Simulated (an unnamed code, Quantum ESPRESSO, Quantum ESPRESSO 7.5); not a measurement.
# honeycomb CdS, 1 layer: biaxial strain by an ASE script

How do the band edges of honeycomb CdS, 1 layer move against the vacuum when the sheet is stretched?

Method: plane-wave DFT, PBE, GBRV ultrasoft pseudopotentials (geometry by the unnamed code with PAW datasets; geometry under PBE), in Quantum ESPRESSO 7.5.

Report form: the programs' logs are mostly left out.

### Step 1. Starting point

The cell holds 2 atoms: 1 S and 1 Cd. Cell: a = 4.250 Å, b = 4.250 Å, c = 15.000 Å, α = 90.0°, β = 90.0°, γ = 120.0°. It derives from CdS. Vacuum lies along c.

This sheet is a model structure: its symmetry is held, and its stability is not tested here.

### Step 2. Relaxation with the unnamed code

The geometry comes first, from a plane-wave PAW code, so that the later runs on this slab share one structure.

File input.yaml:

```yaml
crystal:
  lattice:
    - [4.25, 0.0, 0.0]
    - [-2.125, 3.6806079661, 0.0]
    - [0.0, 0.0, 15.0]
  atoms:
    - { symbol: S, position: [0.6666666667, 0.3333333333, 0.5] }
    - { symbol: Cd, position: [0.3333333333, 0.6666666667, 0.5] }
kpoints:
  mp_grid: { grid: [6, 6, 1] }
hamiltonian:
  xc: pbe
scf:
  occupations: { method: fermi_dirac, width: 0.05 }
  convergence: { dr2_threshold: 1.0e-08 }
efield:
  axis: 3
  dipole_correction: true
  ramp_position: 0.97
  ramp_width: 0.04
relax:
  f_tol: 0.01
  cell: { fix: [c, alpha, beta] }
output:
  write_potential: true
  write_density: true
  volumetric_format: npy
```

Launch:

```console
$ dft run input.yaml --threads 2 --pin off --max-ram 4096MiB --backend cpu --events-out ev --progress --plain --runs-dir out
```

Run time: 2.5 s. Hardware: 2 threads of Intel Xeon Platinum 8488C (Sapphire Rapids), shared host; peak memory 0.46 GiB; 4.7 s of CPU time.

Little changed from the start: no atom moved by 0.005 Å and no cell edge by 0.1 %.

This step gave:

| Quantity | Value |
| --- | --- |
| free energy | -9157.3287 eV |
| Fermi energy | -2.322 eV |
| gap by band count | 1.631 eV |
| symmetry operations | 6 |
| dipole along the normal | 9.92e-8 e·Å |
| vacuum level at the upper face over a Fermi level inside the gap | 4.934 eV |
| vacuum level at the lower face over a Fermi level inside the gap | 4.934 eV |

### Step 3. Running the series

Under ESM bc1 levels count from the vacuum, or from the mean of the two vacuum levels where the sheet has a dipole, so band edges at unlike strains can be compared.

Level of this step: plane-wave DFT, PBE, GBRV ultrasoft pseudopotentials (Quantum ESPRESSO 7.5).

File run.py:

```python
import json
import numpy as np
from ase import Atoms
from ase.calculators.espresso import Espresso, EspressoProfile

profile = EspressoProfile(command='mpirun -n 2 pw.x -nk 2', pseudo_dir='../pseudo')
pseudopotentials = {'Cd': 'cd_pbe_v1.uspp.F.UPF', 'S': 's_pbe_v1.4.uspp.F.UPF'}
system = {'ecutwfc': 40, 'ecutrho': 200, 'occupations': 'smearing', 'smearing': 'fd', 'degauss': 0.002}


def calculator(name, kpts, **extra):
    data = dict(control=dict(tprnfor=True, verbosity='high', disk_io='none'),
                system=system | extra,
                electrons=dict(conv_thr=1e-09, mixing_beta=0.4, mixing_mode='plain',
                               electron_maxstep=100))
    return Espresso(profile=profile, directory=name, pseudopotentials=pseudopotentials, kpts=kpts, input_data=data)


def centre(atoms):
    z = atoms.positions[:, 2]
    atoms.positions[:, 2] -= (z.max() + z.min()) / 2  # ESM wants the slab about z = 0
    return atoms

sheet = Atoms(
    ['S', 'Cd'],
    scaled_positions=[
        [0.6666666667, 0.3333333333, 0.5000000000],
        [0.3333333333, 0.6666666667, 0.5000000000]],
    cell=[
        [4.250000000009, 0.000000000000, 0.000000000000],
        [-2.125000000005, 3.680607966092, 0.000000000000],
        [0.000000000000, 0.000000000000, 15.000000000000]],
    pbc=True)

rows = []
for strain in [-0.03, -0.015, 0.0, 0.015, 0.03]:
    atoms = sheet.copy()
    atoms.set_cell(sheet.cell.array * [[1 + strain], [1 + strain], [1]], scale_atoms=True)
    atoms = centre(atoms)
    atoms.calc = calculator(f's{strain:+.3f}', (12, 12, 1), assume_isolated='esm', esm_bc='bc1', nbnd=13)
    energy = atoms.get_potential_energy()
    levels = np.array([atoms.calc.get_eigenvalues(kpt=i) for i in range(len(atoms.calc.get_ibz_k_points()))])
    top, bottom = levels[:, 8].max(), levels[:, 9].min()
    direct = (levels[:, 9] - levels[:, 8]).min()
    rows.append([strain, energy, top, bottom, direct])
    print(f'strain {strain:+.3f}: E = {energy:.5f} eV, valence top {top:.3f}, conduction bottom {bottom:.3f}, '
          f'gap {bottom - top:.3f}, least direct gap {direct:.3f} eV')

x, energy, top, bottom, direct = np.array(rows).T
area = np.linalg.norm(np.cross(*sheet.cell[:2]))
stiffness = np.polyfit(x, energy, 2)[0] / area * 16.0218  # C11 + C12, heights clamped
print(f'valence and conduction edges move by {np.polyfit(x, top, 1)[0]:.2f} and {np.polyfit(x, bottom, 1)[0]:.2f} eV per unit biaxial strain')
print(f'C11 + C12 with clamped heights: {stiffness:.1f} N/m')
json.dump(dict(rows=rows, stiffness=stiffness), open('result.json', 'w'))
```

Launch:

```console
$ OMP_NUM_THREADS=1 python run.py
```

This step gave:

* biaxial stiffness: 75.30 N/m

The band edge from the vacuum level by biaxial strain:

| biaxial strain (%) | valence top (eV) | conduction bottom (eV) |
| --- | --- | --- |
| -3.00 | -5.53 | -3.74 |
| -1.50 | -5.65 | -3.95 |
| 0.00 | -5.76 | -4.16 |
| 1.50 | -5.85 | -4.35 |
| 3.00 | -5.86 | -4.54 |

Gap against biaxial strain:

| biaxial strain (%) | on the mesh (eV) | least direct (eV) |
| --- | --- | --- |
| -3.00 | 1.79 | 1.79 |
| -1.50 | 1.70 | 1.70 |
| 0.00 | 1.60 | 1.60 |
| 1.50 | 1.50 | 1.50 |
| 3.00 | 1.32 | 1.40 |

Table of energy over the lowest by biaxial strain:

| biaxial strain (%) | energy over the lowest (meV) |
| --- | --- |
| -3.00 | 81.1 |
| -1.50 | 21.3 |
| 0.00 | 0 |
| 1.50 | 11.5 |
| 3.00 | 51.1 |

### Step 4. The script: vdW-DF-cx, GBRV ultrasoft

Level of this step: plane-wave DFT, vdW-DF-cx, GBRV ultrasoft pseudopotentials made under PBE (Quantum ESPRESSO 7.5). input_dft overrides the functional of the files.

run.py, as its differences from the input of step 3:

```diff
@@ -7,3 +7,3 @@
 pseudopotentials = {'Cd': 'cd_pbe_v1.uspp.F.UPF', 'S': 's_pbe_v1.4.uspp.F.UPF'}
-system = {'ecutwfc': 40, 'ecutrho': 200, 'occupations': 'smearing', 'smearing': 'fd', 'degauss': 0.002}
+system = {'ecutwfc': 40, 'ecutrho': 200, 'input_dft': 'vdw-df-cx', 'occupations': 'smearing', 'smearing': 'fd', 'degauss': 0.002}
```

Launch:

```console
$ OMP_NUM_THREADS=1 python run.py
```

Read from the output:

| Item | Value |
| --- | --- |
| biaxial stiffness | 72.21 N/m |

The band edge from the vacuum level by biaxial strain:

| biaxial strain (%) | valence top (eV) | conduction bottom (eV) |
| --- | --- | --- |
| -3.00 | -5.62 | -3.90 |
| -1.50 | -5.74 | -4.11 |
| 0.00 | -5.84 | -4.30 |
| 1.50 | -5.93 | -4.49 |
| 3.00 | -5.93 | -4.67 |

Table of gap by biaxial strain:

| biaxial strain (%) | on the mesh (eV) | least direct (eV) |
| --- | --- | --- |
| -3.00 | 1.72 | 1.72 |
| -1.50 | 1.63 | 1.63 |
| 0.00 | 1.54 | 1.54 |
| 1.50 | 1.44 | 1.44 |
| 3.00 | 1.26 | 1.33 |

Table of energy over the lowest by biaxial strain:

| biaxial strain (%) | energy over the lowest (meV) |
| --- | --- |
| -3.00 | 41.4 |
| -1.50 | 2.09 |
| 0.00 | 0 |
| 1.50 | 29.4 |
| 3.00 | 85.4 |

### Step 5. The arithmetic

Under equal strain ε in the plane, E = A (C11 + C12) ε². From the points at ±1.5 %: d²E/dε² = (21.29 + 11.54 − 2 × 0.00) meV / 0.015² = 146 eV, and 146/(2 × 15.643 Å²) × 16.02 = 75 N/m.

### Step 6. Outcome

| Quantity | Value |
| --- | --- |
| C11 + C12, heights clamped, PBE, GBRV ultrasoft | 75 N/m |
| gap on the mesh at zero strain, PBE, GBRV ultrasoft | 1.60 eV |
| valence top below the vacuum at zero strain, PBE, GBRV ultrasoft | 5.76 eV |
| shift of the conduction bottom per unit biaxial strain, PBE, GBRV ultrasoft | -13.3 eV |
| C11 + C12, heights clamped, vdW-DF-cx, GBRV ultrasoft (made under PBE) | 72 N/m |
| gap on the mesh at zero strain, vdW-DF-cx, GBRV ultrasoft (made under PBE) | 1.54 eV |
| valence top below the vacuum at zero strain, vdW-DF-cx, GBRV ultrasoft (made under PBE) | 5.84 eV |
| shift of the conduction bottom per unit biaxial strain, vdW-DF-cx, GBRV ultrasoft (made under PBE) | -12.9 eV |

**Reading.** The sheet's biaxial stiffness comes to 75 N/m and its gap at zero strain to 1.60 eV (PBE, GBRV ultrasoft). From −3 % to +3 % the gap on the mesh goes from 1.79 to 1.32 eV; it is direct at some strains and indirect at others. The valence top bends along the series, so the script's straight-line slope describes it poorly. Zero strain is the PBE cell; under vdW-DF-cx the energy is lowest near -0.5 %, so its stiffness is taken away from its own minimum. Semilocal gaps are too small. Spin-orbit coupling is left out; depending on the atoms that carry the levels of interest, it can split and shift them by tens to hundreds of meV.

[Logs are printed without paths, hosts, clocks, repeated set-up lines and the standing remarks that a program may print on its own settings, such as how far it seeks lower states.]

[Hosts, paths, dates, database ids (printed as entryN), source tags and the programs' standing remarks are cut or masked in the printed files.]

[Maps of the electrostatic potential energy from the unnamed code leave out the sawtooth potential of an applied field or a dipole correction, so their vacuum need not be flat; planar profiles and work functions include it.]
